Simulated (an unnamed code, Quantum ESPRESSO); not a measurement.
# Band offsets of the AlN/BP(110) superlattice, 5 + 5 layers, a = 4.385 Å, part 3 of 7

Aim: valence and conduction offsets of the AlN/BP(110) superlattice, 5 + 5 layers, a = 4.385 Å from the line-up of mean potentials.

Quantum ESPRESSO 7.5; plane-wave DFT, LDA, GBRV ultrasoft pseudopotentials; cross-check by the unnamed code with PAW datasets.

So far. Step 3 (Self-consistent run of bulk AlN): The run needed 9 iterations to bring the estimated error under 1e-07 Ry. Step 6 (Planar and running averages of bulk AlN): In a crystal the running mean should be flat; that of average.x keeps a ripple of 0.24 eV. The line-up therefore uses an exact Fourier window on the same potential.

### 7. Ground state of bulk BP

System of this step: BP, zinc blende at a = 4.385 Å. The structure is cubic, space group F-43m (No. 216). Conventional cell: a = 4.385 Å, b = 4.385 Å, c = 4.385 Å, α = 90.00°, β = 90.00°, γ = 90.00°. Nearest to B lie 4 P at 1.90 Å. Nearest to P lie 4 B at 1.90 Å. Farther neighbours are not listed.

Contents of b.in:

```
&control
  prefix = 'b'
  outdir = './out'
  pseudo_dir = './pseudo'
  calculation = 'scf'
  tprnfor = .true.
/
&system
  ibrav = 0
  nat = 4
  ntyp = 2
  ecutwfc = 40
  ecutrho = 200
  occupations = 'smearing'
  smearing = 'fd'
  degauss = 0.002
/
&electrons
  conv_thr = 1e-07
  mixing_beta = 0.5
  electron_maxstep = 120
/
ATOMIC_SPECIES
  B   10.8100  b_lda_v1.4.uspp.F.UPF
  P   30.9738  p_lda_v1.5.uspp.F.UPF
CELL_PARAMETERS angstrom
  4.38500000000000 0.00000000000000 0.00000000000000
  0.00000000000000 3.10066323550301 0.00000000000000
  0.00000000000000 0.00000000000000 3.10066323550301
ATOMIC_POSITIONS crystal
  B   0.000000000000 0.000000000000 0.000000000000
  P   0.250000000000 0.500000000000 0.000000000000
  B   0.500000000000 0.500000000000 0.500000000000
  P   0.750000000000 0.000000000000 0.500000000000
K_POINTS automatic
  6 8 8 0 0 0
```

Command:

```bash
$ OMP_NUM_THREADS=1 mpirun -n 2 pw.x -nk 2 -in b.in > b.out
```

Log:

```text
[banner, memory and clock lines left out]
Program PWSCF v.7.5 starts

          URL

     Found identity + ( -0.5000 -0.5000 -0.5000) symmetry
     This is a supercell, fractional translations are disabled
     Message from routine setup:
     using ibrav=0 with symmetry is DISCOURAGED, use correct ibrav instead

     G-vector sticks info

     bravais-lattice index     =            0
     lattice parameter (alat)  =       8.2864  a.u.
     unit-cell volume          =     284.4955 (a.u.)^3
     number of atoms/cell      =            4
     number of atomic types    =            2
     number of electrons       =        16.00
     number of Kohn-Sham states=           12
     kinetic-energy cutoff     =      40.0000  Ry
     charge density cutoff     =     200.0000  Ry
     scf convergence threshold =      1.0E-07
     mixing beta               =       0.5000
     number of iterations used =            8  plain     mixing
     Exchange-correlation=  SLA  PZ   NOGX NOGC
                           (   1   1   0   0   0   0   0)

     celldm(1)=   8.286449  celldm(2)=   0.000000  celldm(3)=   0.000000
     celldm(4)=   0.000000  celldm(5)=   0.000000  celldm(6)=   0.000000

     crystal axes: (cart. coord. in units of alat)
               a(1) = (   1.000000   0.000000   0.000000 )
               a(2) = (   0.000000   0.707107   0.000000 )
               a(3) = (   0.000000   0.000000   0.707107 )

     reciprocal axes: (cart. coord. in units 2 pi/alat)
               b(1) = (  1.000000  0.000000  0.000000 )
               b(2) = (  0.000000  1.414214  0.000000 )
               b(3) = (  0.000000  0.000000  1.414214 )

     PseudoPot. # 1 for B  read from file:
     ./pseudo/b_lda_v1.4.uspp.F.UPF
     Pseudo is Ultrasoft + core correction, Zval =  3.0
     Generated by new atomic code, or converted to UPF format
     Using radial grid of  781 points,  4 beta functions with:
                l(1) =   0
                l(2) =   0
                l(3) =   1
                l(4) =   1
     Q(r) pseudized with  8 coefficients,  rinner =    1.100   1.100   1.100

     PseudoPot. # 2 for P  read from file:
     ./pseudo/p_lda_v1.5.uspp.F.UPF
     Pseudo is Ultrasoft + core correction, Zval =  5.0
     Generated by new atomic code, or converted to UPF format
     Using radial grid of  903 points,  6 beta functions with:
                l(1) =   0
                l(2) =   0
                l(3) =   1
                l(4) =   1
                l(5) =   2
                l(6) =   2
     Q(r) pseudized with  8 coefficients,  rinner =    1.300   1.300   1.300
                                                       1.300   1.300

     atomic species   valence    mass     pseudopotential
     B                 3.00    10.81000     B ( 1.00)
     P                 5.00    30.97380     P ( 1.00)

      8 Sym. Ops. (no inversion) found

   Cartesian axes

     site n.     atom                  positions (alat units)
         1        B      tau(   1) = (   0.0000000   0.0000000   0.0000000  )
         2        P      tau(   2) = (   0.2500000   0.3535534   0.0000000  )
         3        B      tau(   3) = (   0.5000000   0.3535534   0.3535534  )
         4        P      tau(   4) = (   0.7500000   0.0000000   0.3535534  )

     number of k points=    60  Fermi-Dirac smearing, width (Ry)=  0.0020
                       cart. coord. in units 2pi/alat
        k(    1) = (   0.0000000   0.0000000   0.0000000), wk =   0.0052083
        k(    2) = (   0.0000000   0.0000000   0.1767767), wk =   0.0208333
        k(    3) = (   0.0000000   0.0000000   0.3535534), wk =   0.0208333
        k(    4) = (   0.0000000   0.0000000   0.5303301), wk =   0.0208333
        k(    5) = (   0.0000000   0.0000000  -0.7071068), wk =   0.0104167
        k(    6) = (   0.0000000   0.1767767   0.1767767), wk =   0.0208333
        k(    7) = (   0.0000000   0.1767767   0.3535534), wk =   0.0416667
        k(    8) = (   0.0000000   0.1767767   0.5303301), wk =   0.0416667
        k(    9) = (   0.0000000   0.1767767  -0.7071068), wk =   0.0208333
        k(   10) = (   0.0000000   0.3535534   0.3535534), wk =   0.0208333
        k(   11) = (   0.0000000   0.3535534   0.5303301), wk =   0.0416667
        k(   12) = (   0.0000000   0.3535534  -0.7071068), wk =   0.0208333
        k(   13) = (   0.0000000   0.5303301   0.5303301), wk =   0.0208333
        k(   14) = (   0.0000000   0.5303301  -0.7071068), wk =   0.0208333
        k(   15) = (   0.0000000  -0.7071068  -0.7071068), wk =   0.0052083
        k(   16) = (   0.1666667   0.0000000   0.0000000), wk =   0.0104167
        k(   17) = (   0.1666667   0.0000000   0.1767767), wk =   0.0416667
        k(   18) = (   0.1666667   0.0000000   0.3535534), wk =   0.0416667
        k(   19) = (   0.1666667   0.0000000   0.5303301), wk =   0.0416667
        k(   20) = (   0.1666667   0.0000000  -0.7071068), wk =   0.0208333
        k(   21) = (   0.1666667   0.1767767   0.1767767), wk =   0.0416667
        k(   22) = (   0.1666667   0.1767767   0.3535534), wk =   0.0833333
        k(   23) = (   0.1666667   0.1767767   0.5303301), wk =   0.0833333
        k(   24) = (   0.1666667   0.1767767  -0.7071068), wk =   0.0416667
        k(   25) = (   0.1666667   0.3535534   0.3535534), wk =   0.0416667
        k(   26) = (   0.1666667   0.3535534   0.5303301), wk =   0.0833333
        k(   27) = (   0.1666667   0.3535534  -0.7071068), wk =   0.0416667
        k(   28) = (   0.1666667   0.5303301   0.5303301), wk =   0.0416667
        k(   29) = (   0.1666667   0.5303301  -0.7071068), wk =   0.0416667
        k(   30) = (   0.1666667  -0.7071068  -0.7071068), wk =   0.0104167
        k(   31) = (   0.3333333   0.0000000   0.0000000), wk =   0.0104167
        k(   32) = (   0.3333333   0.0000000   0.1767767), wk =   0.0416667
        k(   33) = (   0.3333333   0.0000000   0.3535534), wk =   0.0416667
        k(   34) = (   0.3333333   0.0000000   0.5303301), wk =   0.0416667
        k(   35) = (   0.3333333   0.0000000  -0.7071068), wk =   0.0208333
        k(   36) = (   0.3333333   0.1767767   0.1767767), wk =   0.0416667
        k(   37) = (   0.3333333   0.1767767   0.3535534), wk =   0.0833333
        k(   38) = (   0.3333333   0.1767767   0.5303301), wk =   0.0833333
        k(   39) = (   0.3333333   0.1767767  -0.7071068), wk =   0.0416667
        k(   40) = (   0.3333333   0.3535534   0.3535534), wk =   0.0416667
        k(   41) = (   0.3333333   0.3535534   0.5303301), wk =   0.0833333
        k(   42) = (   0.3333333   0.3535534  -0.7071068), wk =   0.0416667
[...]
13.8298  14.0615  16.3940  16.7581

          k = 0.1667 0.1768 0.5303 (  1222 PWs)   bands (ev):

    -3.7256  -1.2607   1.7139   4.1777   4.9547   6.6640   7.4180   8.2021
    13.8695  14.6182  16.3450  16.7550

          k = 0.1667 0.1768-0.7071 (  1216 PWs)   bands (ev):

    -2.4666  -2.4666   2.5906   2.5906   6.0572   6.0572   7.5183   7.5183
    14.3665  14.3665  16.2171  16.2171

          k = 0.1667 0.3536 0.3536 (  1212 PWs)   bands (ev):

    -4.1014  -0.6641   2.3101   3.7707   5.5779   5.9479   6.8545   8.0565
    13.0931  15.0672  15.9666  17.2422

          k = 0.1667 0.3536 0.5303 (  1218 PWs)   bands (ev):

    -3.1408  -0.7845   1.9992   4.1300   4.3451   6.1107   6.4483   7.0369
    12.7413  13.7303  15.2812  17.2026

          k = 0.1667 0.3536-0.7071 (  1214 PWs)   bands (ev):

    -1.9062  -1.9062   2.8203   2.8203   5.2212   5.2212   6.6917   6.6917
    12.8175  12.8175  15.9585  15.9585

          k = 0.1667 0.5303 0.5303 (  1220 PWs)   bands (ev):

    -2.2055  -0.3687   1.8007   3.6154   3.8851   5.7844   6.1644   6.2933
    12.4240  12.4503  13.7214  15.4738

          k = 0.1667 0.5303-0.7071 (  1226 PWs)   bands (ev):

    -1.0564  -1.0564   2.3097   2.3097   4.8003   4.8003   6.2635   6.2635
    12.0975  12.0975  14.0220  14.0220

          k = 0.1667-0.7071-0.7071 (  1224 PWs)   bands (ev):

    -0.4220  -0.4220   1.5562   1.5562   5.4887   5.4887   5.4991   5.4991
    12.3775  12.3775  12.8404  12.8404

          k = 0.3333 0.0000 0.0000 (  1209 PWs)   bands (ev):

    -5.1606  -3.0616   4.7607   6.6502   6.6502   8.5556   8.5556   8.6017
    11.7009  12.9057  13.5864  16.6787

          k = 0.3333 0.0000 0.1768 (  1207 PWs)   bands (ev):

    -4.9615  -2.8846   4.2672   6.1359   6.7984   6.8062   8.6410   9.2387
    12.4107  13.7802  14.5889  16.1553

          k = 0.3333 0.0000 0.3536 (  1213 PWs)   bands (ev):

    -4.3742  -2.3978   2.6089   4.6334   6.2506   7.2496   8.8239   9.1909
    13.1839  14.8347  15.4040  15.8241

          k = 0.3333 0.0000 0.5303 (  1218 PWs)   bands (ev):

    -3.4426  -1.8961   1.1185   2.6606   6.9165   7.8915   8.6641   8.8709
    13.9857  14.9159  15.3178  15.4797

          k = 0.3333 0.0000-0.7071 (  1204 PWs)   bands (ev):

    -2.3496  -2.3495   1.2141   1.2141   7.8038   7.8038   8.5308   8.5308
    14.7433  14.7433  15.5507  15.5507

          k = 0.3333 0.1768 0.1768 (  1217 PWs)   bands (ev):

    -4.7629  -2.7080   4.1180   5.5266   6.6308   6.7399   7.3520   9.6821
    13.4974  14.6044  15.1259  15.7462

          k = 0.3333 0.1768 0.3536 (  1216 PWs)   bands (ev):

    -4.1770  -2.2220   2.7563   4.7597   5.4544   7.0782   7.3941   9.3346
    14.4320  15.1259  15.5580  16.4473

          k = 0.3333 0.1768 0.5303 (  1206 PWs)   bands (ev):

    -3.2483  -1.7184   1.2934   2.8156   6.1852   7.5643   7.7260   8.4112
    14.4005  14.4631  15.8842  15.9694

          k = 0.3333 0.1768-0.7071 (  1206 PWs)   bands (ev):

    -2.1614  -2.1614   1.3819   1.3819   7.2069   7.2069   7.8932   7.8932
    14.0589  14.0589  16.3770  16.3771

          k = 0.3333 0.3536 0.3536 (  1214 PWs)   bands (ev):

    -3.5958  -1.7369   2.8629   4.0190   4.7735   5.7331   7.2174   8.5332
    14.2694  14.8497  16.0505  17.3168

          k = 0.3333 0.3536 0.5303 (  1218 PWs)   bands (ev):

    -2.6773  -1.2202   1.7720   3.2090   4.4351   5.8812   7.3162   7.3744
    13.2888  14.1536  16.5021  17.7224

          k = 0.3333 0.3536-0.7071 (  1228 PWs)   bands (ev):

    -1.6150  -1.6150   1.8354   1.8354   5.4504   5.4504   7.0933   7.0933
    13.3009  13.3009  17.6139  17.6140

          k = 0.3333 0.5303 0.5303 (  1221 PWs)   bands (ev):

    -1.7840  -0.6207   2.0715   3.1778   3.4212   4.7284   6.0777   6.7297
    12.8912  14.3519  15.6009  17.7723

          k = 0.3333 0.5303-0.7071 (  1228 PWs)   bands (ev):

    -0.8038  -0.8038   2.1864   2.1864   4.1869   4.1869   5.8927   5.8927
    13.5130  13.5130  16.2197  16.2197

          k = 0.3333-0.7071-0.7071 (  1236 PWs)   bands (ev):

    -0.2351  -0.2351   1.8739   1.8739   4.6136   4.6136   4.7075   4.7075
    14.2142  14.2142  14.9942  14.9942

          k =-0.5000 0.0000 0.0000 (  1184 PWs)   bands (ev):

    -4.2723  -4.2723   6.7944   6.7944   7.4699   7.4699   7.4699   7.4699
    12.1960  12.1960  15.3480  15.3480

          k =-0.5000 0.0000 0.1768 (  1212 PWs)   bands (ev):

    -4.0806  -4.0806   5.5367   5.5367   7.6018   7.6018   7.7133   7.7133
    13.0226  13.0226  16.1346  16.1346

          k =-0.5000 0.0000 0.3536 (  1218 PWs)   bands (ev):

    -3.5240  -3.5240   3.4677   3.4677   7.9558   7.9558   8.0518   8.0518
    14.0106  14.0106  16.6263  16.6263

          k =-0.5000 0.0000 0.5303 (  1208 PWs)   bands (ev):

    -2.7034  -2.7034   1.6057   1.6057   8.3805   8.3805   8.4156   8.4156
    14.6726  14.6726  15.5316  15.5320

          k =-0.5000 0.0000-0.7071 (  1220 PWs)   bands (ev):

    -2.1449  -2.1449   0.6860   0.6860   8.5870   8.5870   8.5871   8.5871
    14.8564  14.8564  15.1960  15.1961

          k =-0.5000 0.1768 0.1768 (  1216 PWs)   bands (ev):

    -3.8893  -3.8893   5.3603   5.3603   6.3021   6.3021   8.3451   8.3451
    13.9712  13.9712  16.5001  16.5002

          k =-0.5000 0.1768 0.3536 (  1218 PWs)   bands (ev):

    -3.3341  -3.3341   3.6133   3.6133   6.3852   6.3852   8.5683   8.5683
    14.8921  14.8921  15.8280  15.8280

          k =-0.5000 0.1768 0.5303 (  1212 PWs)   bands (ev):

    -2.5161  -2.5161   1.7786   1.7786   7.0190   7.0190   8.4768   8.4768
    14.6044  14.6044  15.9583  15.9583

          k =-0.5000 0.1768-0.7071 (  1208 PWs)   bands (ev):

    -1.9599  -1.9599   0.8659   0.8659   7.5320   7.5320   8.1745   8.1745
    14.6228  14.6228  15.4461  15.4462

          k =-0.5000 0.3536 0.3536 (  1232 PWs)   bands (ev):

    -2.7834  -2.7834   3.7022   3.7022   4.7225   4.7225   8.3750   8.3750
    14.3590  14.3590  17.1426  17.1426

          k =-0.5000 0.3536 0.5303 (  1210 PWs)   bands (ev):

    -1.9737  -1.9737   2.2549   2.2549   5.0901   5.0901   7.6521   7.6521
    14.2482  14.2482  16.7472  16.7472

          k =-0.5000 0.3536-0.7071 (  1204 PWs)   bands (ev):

    -1.4255  -1.4255   1.3774   1.3774   5.6407   5.6407   7.0347   7.0347
    14.5681  14.5681  15.9816  15.9816

          k =-0.5000 0.5303 0.5303 (  1228 PWs)   bands (ev):

    -1.1800  -1.1800   2.5487   2.5487   3.8248   3.8248   6.4029   6.4029
    14.6089  14.6089  17.2584  17.2584

          k =-0.5000 0.5303-0.7071 (  1236 PWs)   bands (ev):

    -0.6472  -0.6472   2.0199   2.0199   4.1233   4.1233   5.5637   5.5637
    15.1150  15.1150  16.7934  16.7934

          k =-0.5000-0.7071-0.7071 (  1232 PWs)   bands (ev):

    -0.1290  -0.1290   2.0985   2.0985   4.1606   4.1606   4.3536   4.3536
    15.6793  15.6794  17.3546  18.2602

     the Fermi energy is    10.9625 ev

!    total energy              =     -44.01048037 Ry
     estimated scf accuracy    <          1.8E-10 Ry
     smearing contrib. (-TS)   =      -0.00000000 Ry
     internal energy E=F+TS    =     -44.01048037 Ry

     The total energy is F=E-TS. E is the sum of the following terms:
     one-electron contribution =      15.34438541 Ry
     hartree contribution      =       2.33939374 Ry
     xc contribution           =     -18.26349963 Ry
     ewald contribution        =     -43.43075989 Ry

     convergence has been achieved in   9 iterations

     Forces acting on atoms (cartesian axes, Ry/au):

     atom    1 type  1   force =     0.00000000    0.00000000    0.00000000
     atom    2 type  2   force =    -0.00000110    0.00000000    0.00000000
     atom    3 type  1   force =     0.00000000    0.00000000    0.00000000
     atom    4 type  2   force =     0.00000110    0.00000000    0.00000000

     Total force =     0.000002     Total SCF correction =     0.000004
     SCF correction compared to forces is large: reduce conv_thr to get better values

     XML data file, charge density, pseudopotentials, collected wavefunctions

```

Read from the output:

```
free energy  : -598.7931 eV
Fermi energy : 10.96 eV
```

[end of part 3 of 7]

[Logs are printed without paths, hosts, clocks, repeated set-up lines and the standing remarks that a program may print on its own settings, such as how far it seeks lower states.]

[Hosts, paths, dates, database ids (printed as entryN), source tags and the programs' standing remarks are cut or masked in the printed files.]

[Maps of the electrostatic potential energy from the unnamed code leave out the sawtooth potential of an applied field or a dipole correction, so their vacuum need not be flat; planar profiles and work functions include it.]
